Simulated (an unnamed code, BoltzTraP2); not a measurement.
# Strain and the band edges of Li3TeCl (invented, started as antiperovskite)

Wanted: volume and shear deformation potentials of Li3TeCl (invented, started as antiperovskite), with elastic constants from the same runs. The cell was relaxed beforehand at this level; its volume lies 35.4 % under that of the starting entry.

Calculated with the unnamed code; DFT PBEsol, scalar-relativistic, plane waves, PAW.

## Step 1: The starting structure

The structure is cubic, space group Pm-3m (No. 221). Conventional cell: a = 5.136 Å, b = 5.136 Å, c = 5.136 Å, α = 90.00°, β = 90.00°, γ = 90.00°. Cl has 12 Li at 3.63 Å nearest. Nearest to Te lie 6 Li at 2.57 Å. Li has 2 Te at 2.57 Å nearest. Farther neighbours and most contacts between anions are not listed.

Coordinates:

```cif
data_structure
_symmetry_space_group_name_H-M 'Pm-3m'
_symmetry_Int_Tables_number 221
_cell_length_a 5.1355
_cell_length_b 5.1355
_cell_length_c 5.1355
_cell_angle_alpha 90.000
_cell_angle_beta 90.000
_cell_angle_gamma 90.000
_cell_volume 135.44
loop_
_atom_site_label
_atom_site_type_symbol
_atom_site_symmetry_multiplicity
_atom_site_Wyckoff_symbol
_atom_site_fract_x
_atom_site_fract_y
_atom_site_fract_z
_atom_site_occupancy
Cl1 Cl 1 a 0.00000 0.00000 0.00000 1
Te1 Te 1 b 0.50000 0.50000 0.50000 1
Li1 Li 3 c 0.50000 0.50000 0.00000 1
```

## Step 2: Tight relaxation

The runs that follow take small differences, which need a base closer to rest than an ordinary relaxation gives.

input.yaml reads:

```yaml
crystal:
  lattice:
    - [5.135513787, 0.0, 0.0]
    - [0.0, 5.135513787, 0.0]
    - [0.0, 0.0, 5.135513787]
  atoms:
    - { symbol: Cl, position: [0.0, 0.0, 0.0] }
    - { symbol: Te, position: [0.5, 0.5, 0.5] }
    - { symbol: Li, position: [0.5, 0.5, 0.0] }
    - { symbol: Li, position: [0.5, 0.0, 0.5] }
    - { symbol: Li, position: [0.0, 0.5, 0.5] }
kpoints:
  mp_grid: { grid: [6, 6, 6] }
hamiltonian:
  xc: pbesol
scf:
  occupations: { method: fixed }
output:
  forces: true
  stress: true
  eigenvalues: true
relax:
  adjacent_minimum: "off"
  f_tol: 0.001
  max_steps: 60
  cell: { stress_tol: 0.01 }
```

On the command line:

```sh
$ dft run input.yaml --threads 4 --pin off --max-ram 9216MiB --backend cpu --events-out ev --progress --plain --runs-dir out
```

Numbers of over 12 decimals in the logs are rounded to 6 here.

What it wrote:

```text
Engine: dft, x86_64-unknown-linux-gnu
Pseudopotentials: kind: paw
Pseudopotential: Cl, paw, valence charge 7, recommended cutoff 420 eV (normal), Cl.paw
Pseudopotential: Te, paw, valence charge 16, recommended cutoff 420 eV (normal), Te.paw
Pseudopotential: Li, paw, valence charge 3, recommended cutoff 420 eV (normal), Li.paw
Functional definition: PBEsol
  exchange = pbesol_x
[...]
F+E_penalty+E_count = -8576.20674365 eV   max|allowed force component| = 1.167e-30 eV/Å   (the final SCF, on the basis selected at the relaxed cell)
  cell:  # Å, volume = 135.3491 Å³
    - [5.134346, 0, 0]
    - [0, 5.134346, 0.0]
    - [0, 0.0, 5.134346]
  atoms:
    - { symbol: Cl, position: [0, 0, 0] }
    - { symbol: Te, position: [0.5, 0.5, 0.5] }
    - { symbol: Li, position: [0.5, 0.5, 0] }
    - { symbol: Li, position: [0.5, 0, 0.5] }
    - { symbol: Li, position: [0, 0.5, 0.5] }
[key lines of the parts left out:]
SCF converged after 4 iterations
Free energy (F): -8576.206744 eV
Fermi energy:    0.761745 eV
P = ⅓ Tr σ = -0.0043 GPa (-0.043 kbar)
```

Run time: 1.2 s. Hardware: 4 threads of AMD EPYC 9R45, shared host; peak memory 0.53 GiB; 4 s of CPU time.

Little changed from the start: no atom moved by 0.005 Å and no cell edge by 0.1 %.

This step gave:

| Quantity | Value |
| --- | --- |
| free energy | -8576.2067 eV |
| pressure | -0.004253 GPa |
| energy per atom | -1715.2413 eV |
| volume per atom | 27.07 Å³ |
| VBM k | 0, -0.5, -0.5 |
| CBM k | 0, 0, 0 |
| gap on the ground-state mesh | 3.359 eV |
| direct gap on the ground-state mesh | 3.466 eV |

## Step 3: Curvature at the band edges

The curvature is taken from levels at small steps around each extremum, in 13 directions and at two step lengths.

input.yaml reads:

```yaml
crystal:
  lattice:
    - [5.134346105, 0.0, 0.0]
    - [0.0, 5.134346105, 0.0]
    - [0.0, 0.0, 5.134346105]
  atoms:
    - { symbol: Cl, position: [0.0, 0.0, 0.0] }
    - { symbol: Te, position: [0.5, 0.5, 0.5] }
    - { symbol: Li, position: [0.5, 0.5, 0.0] }
    - { symbol: Li, position: [0.5, 0.0, 0.5] }
    - { symbol: Li, position: [0.0, 0.5, 0.5] }
kpoints:
  mp_grid: { grid: [6, 6, 6] }
hamiltonian:
  xc: pbesol
scf:
  occupations: { method: gaussian, width: 0.01 }
  n_extra_bands: 11
output:
  eigenvalues: true
  eigenstates:
    kpoints:
      - [0.0, 0.0, 0.0]
      - [0.006537252, 0.0, 0.0]
      - [0.0, 0.006537252, 0.0]
      - [0.0, 0.0, 0.006537252]
      - [0.004622536, 0.004622536, 0.0]
      - [0.004622536, -0.004622536, 0.0]
      - [0.004622536, 0.0, 0.004622536]
      - [0.004622536, 0.0, -0.004622536]
      [... 151 more points cut here ...]
checkpoint:
  read: start.run
  write: ck
  compress: false
  write_wavefunctions: false
  write_every: 100000
```

What it wrote:

```text
Warning: checkpoint.read: basis.xc_grid differs: saved 2, current 1 (points along each axis for each point of the dense box; where the key is left out runs that use forces, runs that use the stress, dielectric runs by a finite field, finite-displacement phonons, runs of phonons.displacement_patterns under a GGA or a meta-GGA, phonons by method: dfpt, dielectric runs by the response, runs on support functions, runs on [...]
[...]
--- Band table (eV; the first three rows and the last of 20) ---
  k-point 0: bands = [... 12 lower, -0.5720, 0.5444, 0.5444, 0.5444, 4.1210, 6.0662, 6.0662, 9.0787, ... 7 higher]
  k-point 1: bands = [... 12 lower, -0.4973, 0.3616, 0.4794, 0.4794, 4.5216, 6.1647, 6.2667, 7.9750, ... 7 higher]
  k-point 2: bands = [... 12 lower, -0.2947, 0.0135, 0.2943, 0.2943, 5.4420, 6.4485, 6.6441, 7.2732, ... 7 higher]
  k-point 19: bands = [... 12 lower, -0.2512, -0.0614, -0.0614, -0.0614, 5.4972, 5.4972, 5.4972, 8.6969, ... 7 higher]
[key lines of the parts left out:]
SCF converged after 3 iterations
Free energy (F): -8576.206819 eV
Fermi energy:    2.441381 eV
```

Wall time 1.9 s (4 threads); peak memory 0.61 GiB.

Numbers from this step:

```
free energy                     : -8576.2068 eV
energy per atom                 : -1715.2414 eV
gap                             : 3.359 eV
least direct gap at the extrema : 3.466 eV
```

Principal masses from central differences at 0.008 and 0.03 1/Å; none where several bands meet, where no mass tensor could be fitted or where the gap at the point is too small for a parabola. Band extrema:

| band | point | k1 | k2 | k3 | valleys in the zone | degeneracy | E - E_VBM (eV) | direct gap there (eV) | m1 (m_e) | m2 (m_e) | m3 (m_e) | DOS mass of one valley (m_e) | conductivity mass (m_e) | non-parabolicity (1/eV) |
| --- | --- | --- | --- | --- | --- | --- | --- | --- | --- | --- | --- | --- | --- | --- |
| conduction | Γ | 0 | 0 | 0 | 1 | 1 | 3.359 | 3.577 | 0.366 | 0.366 | 0.366 | 0.366 | 0.366 | - |
| conduction | M | 0 | -0.5 | -0.5 | 3 | 1 | 3.466 | 3.466 | 0.415 | 0.415 | 0.505 | 0.443 | 0.441 | - |
| valence | M | 0 | -0.5 | -0.5 | 3 | 2 | 0 | 3.466 | - | - | - | - | - | - |

The refined gap is 3.359 eV, within a few meV of the value on the ground-state mesh. Spin–orbit coupling is left out, and with these heavy atoms it can move the edges and change the masses.

## Step 4: Strained cell: uniform, +0.5 %

Uniform scaling of the cell gives the volume potentials and the stiffness against it.

The cell differs from the one that the last finished run ended in (a 5.134 → 5.160 Å, b 5.134 → 5.160 Å, c 5.134 → 5.160 Å).

input.yaml reads:

```yaml
crystal:
  lattice:
    - [5.1600178355, 0.0, 0.0]
    - [0.0, 5.1600178355, 0.0]
    - [0.0, 0.0, 5.1600178355]
  atoms:
    - { symbol: Cl, position: [0.0, 0.0, 0.0] }
    - { symbol: Te, position: [0.5, 0.5, 0.5] }
    - { symbol: Li, position: [0.5, 0.5, 0.0] }
    - { symbol: Li, position: [0.5, 0.0, 0.5] }
    - { symbol: Li, position: [0.0, 0.5, 0.5] }
kpoints:
  mp_grid: { grid: [4, 4, 4] }
hamiltonian:
  xc: pbesol
scf:
  occupations: { method: gaussian, width: 0.01 }
  n_extra_bands: 8
output:
  forces: true
  stress: true
  eigenvalues: true
  eigenstates:
    kpoints:
      - [0.0, 0.0, 0.0]
      - [0.0, 0.5, 0.5]
      - [0.5, 0.0, 0.5]
      - [0.5, 0.5, 0.0]
      - [0.0, 0.5, 0.5]
      - [0.5, 0.0, 0.5]
      - [0.5, 0.5, 0.0]
  write_potential: true
  volumetric_format: npy
```

What it wrote:

```text
[...]
Crystal: 5 atoms, lattice volume = 137.390 Å³
Basis set: ecut = 420 eV, 2721 PW (Γ), exchange–correlation on 72×72×72 points (8 copies of the dense FFT grid, shifted against one another)
Bands: 24, of which v1, the nominal top of the filled ones, is band 16 counted from 1 (15 counted from 0)
Symmetry: 48 space group operations
[...]
k-points: 10 of 64
[...]
k-point 0: bands = [... 12 lower, -0.6300, 0.4633, 0.4633, 0.4633, 3.9996, 5.9572, 5.9572, 8.9541, ... 4 higher]
  k-point 1: bands = [... 12 lower, -0.4706, 0.1155, 0.3230, 0.3230, 4.8169, 6.1788, 6.3471, 7.4508, ... 4 higher]
  k-point 2: bands = [... 12 lower, -0.1605, -0.1605, 0.0296, 0.0296, 5.9901, 6.5315, 6.6515, 6.9318, ... 4 higher]
  k-point 9: bands = [... 12 lower, -0.3050, -0.1415, -0.1415, -0.1415, 5.3917, 5.3917, 5.3917, 8.5584, ... 4 higher]
[key lines of the parts left out:]
SCF converged after 6 iterations
Free energy (F): -8576.204855 eV
Fermi energy:    2.335654 eV
P = ⅓ Tr σ = -0.2733 GPa (-2.733 kbar)
```

Run time: 0.5 s. Hardware: 4 threads; peak memory 0.48 GiB.

A gap read on the k-mesh alone can miss the band edges.

From the run's Fermi level; bands 1 to 16 are filled. Levels at the listed points:

| k1 | k2 | k3 | band 14 (eV) | band 15 (eV) | band 16 (eV) | band 17 (eV) | band 18 (eV) | band 19 (eV) |
| --- | --- | --- | --- | --- | --- | --- | --- | --- |
| 0 | 0 | 0 | -1.872 | -1.872 | -1.872 | 1.664 | 3.622 | 3.622 |
| 0 | 0.5 | 0.5 | -2.246 | -1.664 | -1.664 | 1.812 | 3.846 | 4.034 |
| 0.5 | 0 | 0.5 | -2.246 | -1.664 | -1.664 | 1.812 | 3.846 | 4.034 |
| 0.5 | 0.5 | 0 | -2.246 | -1.664 | -1.664 | 1.812 | 3.846 | 4.034 |
| 0 | 0.5 | 0.5 | -2.246 | -1.664 | -1.664 | 1.812 | 3.846 | 4.034 |
| 0.5 | 0 | 0.5 | -2.246 | -1.664 | -1.664 | 1.812 | 3.846 | 4.034 |
| 0.5 | 0.5 | 0 | -2.246 | -1.664 | -1.664 | 1.812 | 3.846 | 4.034 |

The pressure is -0.27 GPa.

## Step 5: Strained cell: uniform, -0.5 %

The opposite sign, so that central differences cancel the even orders.

The cell differs from the one that the last finished run ended in (a 5.160 → 5.109 Å, b 5.160 → 5.109 Å, c 5.160 → 5.109 Å).

input.yaml, as its differences from that of step 4:

```diff
@@ -2,5 +2,5 @@
   lattice:
-    - [5.1600178355, 0.0, 0.0]
-    - [0.0, 5.1600178355, 0.0]
-    - [0.0, 0.0, 5.1600178355]
+    - [5.1086743745, 0.0, 0.0]
+    - [0.0, 5.1086743745, 0.0]
+    - [0.0, 0.0, 5.1086743745]
   atoms:
```

What it wrote:

```text
[...]
Crystal: 5 atoms, lattice volume = 133.329 Å³
Basis set: ecut = 420 eV, 2553 PW (Γ), exchange–correlation on 72×72×72 points (8 copies of the dense FFT grid, shifted against one another)
Bands: 24, of which v1, the nominal top of the filled ones, is band 16 counted from 1 (15 counted from 0)
Symmetry: 48 space group operations
[...]
k-points: 10 of 64
[...]
k-point 0: bands = [... 12 lower, -0.5123, 0.6281, 0.6281, 0.6281, 4.2461, 6.1779, 6.1779, 9.2058, ... 4 higher]
  k-point 1: bands = [... 12 lower, -0.3453, 0.2644, 0.4795, 0.4795, 5.0865, 6.3949, 6.5885, 7.6796, ... 4 higher]
  k-point 2: bands = [... 12 lower, -0.0098, -0.0098, 0.1596, 0.1596, 6.2896, 6.8099, 6.8317, 7.1585, ... 4 higher]
  k-point 9: bands = [... 12 lower, -0.1956, 0.0212, 0.0212, 0.0212, 5.6057, 5.6057, 5.6057, 8.8381, ... 4 higher]
[key lines of the parts left out:]
SCF converged after 6 iterations
Free energy (F): -8576.204905 eV
Fermi energy:    2.550425 eV
P = ⅓ Tr σ = 0.2839 GPa (2.839 kbar)
```

Wall time 0.47 s (4 threads); peak memory 0.48 GiB; 1.4 s of CPU time.

From the run's Fermi level; bands 1 to 16 are filled. Levels at the listed points:

| k1 | k2 | k3 | band 14 (eV) | band 15 (eV) | band 16 (eV) | band 17 (eV) | band 18 (eV) | band 19 (eV) |
| --- | --- | --- | --- | --- | --- | --- | --- | --- |
| 0 | 0 | 0 | -1.922 | -1.922 | -1.922 | 1.696 | 3.627 | 3.627 |
| 0 | 0.5 | 0.5 | -2.326 | -1.696 | -1.696 | 1.759 | 3.902 | 4.01 |
| 0.5 | 0 | 0.5 | -2.326 | -1.696 | -1.696 | 1.759 | 3.902 | 4.01 |
| 0.5 | 0.5 | 0 | -2.326 | -1.696 | -1.696 | 1.759 | 3.902 | 4.01 |
| 0 | 0.5 | 0.5 | -2.326 | -1.696 | -1.696 | 1.759 | 3.902 | 4.01 |
| 0.5 | 0 | 0.5 | -2.326 | -1.696 | -1.696 | 1.759 | 3.902 | 4.01 |
| 0.5 | 0.5 | 0 | -2.326 | -1.696 | -1.696 | 1.759 | 3.902 | 4.01 |

The pressure is 0.28 GPa.

The run ends at a pressure of 0.28 GPa.

## Step 6: Strained cell: along z, +0.5 %

A stretch along z lowers the symmetry: it can split degenerate edges and shift valleys on the z axis against those on x and y.

The cell differs from the one that the last finished run ended in (a 5.109 → 5.134 Å, b 5.109 → 5.134 Å, c 5.109 → 5.160 Å).

input.yaml, as its differences from that of step 5:

```diff
@@ -2,5 +2,5 @@
   lattice:
-    - [5.1086743745, 0.0, 0.0]
-    - [0.0, 5.1086743745, 0.0]
-    - [0.0, 0.0, 5.1086743745]
+    - [5.134346105, 0.0, 0.0]
+    - [0.0, 5.134346105, 0.0]
+    - [0.0, 0.0, 5.1600178355]
   atoms:
```

What it wrote:

```text
[...]
Crystal: 5 atoms, lattice volume = 136.026 Å³
Basis set: ecut = 420 eV, 2641 PW (Γ), exchange–correlation on 72×72×72 points (8 copies of the dense FFT grid, shifted against one another)
Bands: 24, of which v1, the nominal top of the filled ones, is band 16 counted from 1 (15 counted from 0)
Symmetry: 16 space group operations
[...]
k-points: 18 of 64
[...]
k-point 0: bands = [... 12 lower, -0.5886, 0.5150, 0.5150, 0.5219, 4.0805, 6.0110, 6.0493, 9.0291, ... 4 higher]
  k-point 1: bands = [... 12 lower, -0.4284, 0.1689, 0.3718, 0.3718, 4.9036, 6.2677, 6.4090, 7.5400, ... 4 higher]
  k-point 2: bands = [... 12 lower, -0.1151, -0.1151, 0.0730, 0.0730, 6.0806, 6.6273, 6.7241, 7.0273, ... 4 higher]
  k-point 17: bands = [... 12 lower, -0.2661, -0.0910, -0.0910, -0.0824, 5.4392, 5.4735, 5.4735, 8.6352, ... 4 higher]
[key lines of the parts left out:]
SCF converged after 6 iterations
Free energy (F): -8576.206140 eV
Fermi energy:    2.407966 eV
P = ⅓ Tr σ = -0.0946 GPa (-0.946 kbar)
```

Wall time 0.62 s (4 threads); peak memory 0.5 GiB; 1.9 s of CPU time.

From the run's Fermi level; bands 1 to 16 are filled. Levels at the listed points:

| k1 | k2 | k3 | band 14 (eV) | band 15 (eV) | band 16 (eV) | band 17 (eV) | band 18 (eV) | band 19 (eV) |
| --- | --- | --- | --- | --- | --- | --- | --- | --- |
| 0 | 0 | 0 | -1.893 | -1.893 | -1.886 | 1.673 | 3.603 | 3.641 |
| 0 | 0.5 | 0.5 | -2.273 | -1.676 | -1.673 | 1.799 | 3.871 | 4.027 |
| 0.5 | 0 | 0.5 | -2.273 | -1.676 | -1.673 | 1.799 | 3.871 | 4.027 |
| 0.5 | 0.5 | 0 | -2.276 | -1.68 | -1.68 | 1.781 | 3.847 | 4.006 |
| 0 | 0.5 | 0.5 | -2.273 | -1.676 | -1.673 | 1.799 | 3.871 | 4.027 |
| 0.5 | 0 | 0.5 | -2.273 | -1.676 | -1.673 | 1.799 | 3.871 | 4.027 |
| 0.5 | 0.5 | 0 | -2.276 | -1.68 | -1.68 | 1.781 | 3.847 | 4.006 |

At this level the gap is 3.35 eV on the k-mesh of the self-consistent run, which can miss the band edges.

## Step 7: Strained cell: along z, -0.5 %

The same strain reversed: the difference of the two runs gives the linear term.

The cell differs from the one that the last finished run ended in (c 5.160 → 5.109 Å).

input.yaml, as its differences from that of step 6:

```diff
@@ -4,3 +4,3 @@
     - [0.0, 5.134346105, 0.0]
-    - [0.0, 0.0, 5.1600178355]
+    - [0.0, 0.0, 5.1086743745]
   atoms:
```

What it wrote:

```text
[...]
Crystal: 5 atoms, lattice volume = 134.672 Å³
Basis set: ecut = 420 eV, 2593 PW (Γ), exchange–correlation on 72×72×72 points (8 copies of the dense FFT grid, shifted against one another)
Bands: 24, of which v1, the nominal top of the filled ones, is band 16 counted from 1 (15 counted from 0)
Symmetry: 16 space group operations
[...]
k-points: 18 of 64
[...]
k-point 0: bands = [... 12 lower, -0.5463, 0.5677, 0.5745, 0.5745, 4.1626, 6.0842, 6.1232, 9.1170, ... 4 higher]
  k-point 1: bands = [... 12 lower, -0.3887, 0.2092, 0.4289, 0.4289, 4.9971, 6.3048, 6.5252, 7.5887, ... 4 higher]
  k-point 2: bands = [... 12 lower, -0.0567, -0.0567, 0.1148, 0.1148, 6.1968, 6.7110, 6.7579, 7.0609, ... 4 higher]
  k-point 17: bands = [... 12 lower, -0.2311, -0.0396, -0.0311, -0.0311, 5.5218, 5.5218, 5.5565, 8.7290, ... 4 higher]
[key lines of the parts left out:]
SCF converged after 6 iterations
Free energy (F): -8576.206155 eV
Fermi energy:    2.479566 eV
P = ⅓ Tr σ = 0.0911 GPa (0.911 kbar)
```

The job ended after 0.62 s (4 threads; peak memory 0.49 GiB; 1.9 s of CPU time).

From the run's Fermi level; bands 1 to 16 are filled. Levels at the listed points:

| k1 | k2 | k3 | band 14 (eV) | band 15 (eV) | band 16 (eV) | band 17 (eV) | band 18 (eV) | band 19 (eV) |
| --- | --- | --- | --- | --- | --- | --- | --- | --- |
| 0 | 0 | 0 | -1.912 | -1.905 | -1.905 | 1.683 | 3.605 | 3.644 |
| 0 | 0.5 | 0.5 | -2.302 | -1.691 | -1.687 | 1.769 | 3.874 | 4 |
| 0.5 | 0 | 0.5 | -2.302 | -1.691 | -1.687 | 1.769 | 3.874 | 4 |
| 0.5 | 0.5 | 0 | -2.298 | -1.683 | -1.683 | 1.788 | 3.898 | 4.036 |
| 0 | 0.5 | 0.5 | -2.302 | -1.691 | -1.687 | 1.769 | 3.874 | 4 |
| 0.5 | 0 | 0.5 | -2.302 | -1.691 | -1.687 | 1.769 | 3.874 | 4 |
| 0.5 | 0.5 | 0 | -2.298 | -1.683 | -1.683 | 1.788 | 3.898 | 4.036 |

The run ends at a pressure of 0.09 GPa.

## Step 8: Strained cell: shear along [111], +0.5 %

A shear along [111] gives the trigonal potential and C44.

The cell differs from the one that the last finished run ended in (c 5.109 → 5.134 Å, α 90.0 → 89.4°, β 90.0 → 89.4°, γ 90.0 → 89.4°).

input.yaml, as its differences from that of step 7:

```diff
@@ -2,5 +2,5 @@
   lattice:
-    - [5.134346105, 0.0, 0.0]
-    - [0.0, 5.134346105, 0.0]
-    - [0.0, 0.0, 5.1086743745]
+    - [5.134346105, 0.0256717305, 0.0256717305]
+    - [0.0256717305, 5.134346105, 0.0256717305]
+    - [0.0256717305, 0.0256717305, 5.134346105]
   atoms:
```

What it wrote:

```text
[...]
Crystal: 5 atoms, lattice volume = 135.339 Å³
Basis set: ecut = 420 eV, 2627 PW (Γ), exchange–correlation on 72×72×72 points (8 copies of the dense FFT grid, shifted against one another)
Bands: 24, of which v1, the nominal top of the filled ones, is band 16 counted from 1 (15 counted from 0)
Symmetry: 12 space group operations
[...]
k-points: 13 of 64
[...]
k-point 0: bands = [... 12 lower, -0.5637, 0.5116, 0.5625, 0.5625, 4.1216, 6.0676, 6.0676, 9.0269, ... 4 higher]
  k-point 1: bands = [... 12 lower, -0.4071, 0.1884, 0.3913, 0.4121, 4.9503, 6.2872, 6.4669, 7.5417, ... 4 higher]
  k-point 2: bands = [... 12 lower, -0.0962, -0.0733, 0.0887, 0.0993, 6.1360, 6.6690, 6.7422, 7.0187, ... 4 higher]
  k-point 12: bands = [... 12 lower, -0.2499, -0.0895, -0.0457, -0.0457, 5.4340, 5.5308, 5.5308, 8.6964, ... 4 higher]
[key lines of the parts left out:]
SCF converged after 6 iterations
Free energy (F): -8576.206249 eV
Fermi energy:    2.448890 eV
P = ⅓ Tr σ = -0.0036 GPa (-0.036 kbar)
```

Wall time 0.56 s (4 threads); peak memory 0.47 GiB.

From the run's Fermi level; bands 1 to 16 are filled. Levels at the listed points:

| k1 | k2 | k3 | band 14 (eV) | band 15 (eV) | band 16 (eV) | band 17 (eV) | band 18 (eV) | band 19 (eV) |
| --- | --- | --- | --- | --- | --- | --- | --- | --- |
| 0 | 0 | 0 | -1.937 | -1.886 | -1.886 | 1.673 | 3.619 | 3.619 |
| 0 | 0.5 | 0.5 | -2.291 | -1.697 | -1.673 | 1.78 | 3.843 | 4.02 |
| 0.5 | 0 | 0.5 | -2.291 | -1.697 | -1.673 | 1.78 | 3.843 | 4.02 |
| 0.5 | 0.5 | 0 | -2.291 | -1.697 | -1.673 | 1.78 | 3.843 | 4.02 |
| 0 | 0.5 | 0.5 | -2.291 | -1.697 | -1.673 | 1.78 | 3.843 | 4.02 |
| 0.5 | 0 | 0.5 | -2.291 | -1.697 | -1.673 | 1.78 | 3.843 | 4.02 |
| 0.5 | 0.5 | 0 | -2.291 | -1.697 | -1.673 | 1.78 | 3.843 | 4.02 |

The run ends at a pressure of 0.00 GPa.

(Part 1 of 2 ends here.)

[Launcher and loader lines and one remark on files are left out of these logs.]

[Logs are printed without paths, hosts, clocks, repeated set-up lines and the standing remarks that a program may print on its own settings, such as how far it seeks lower states.]

[Hosts, paths, dates, database ids (printed as entryN), source tags and the programs' standing remarks are cut or masked in the printed files.]
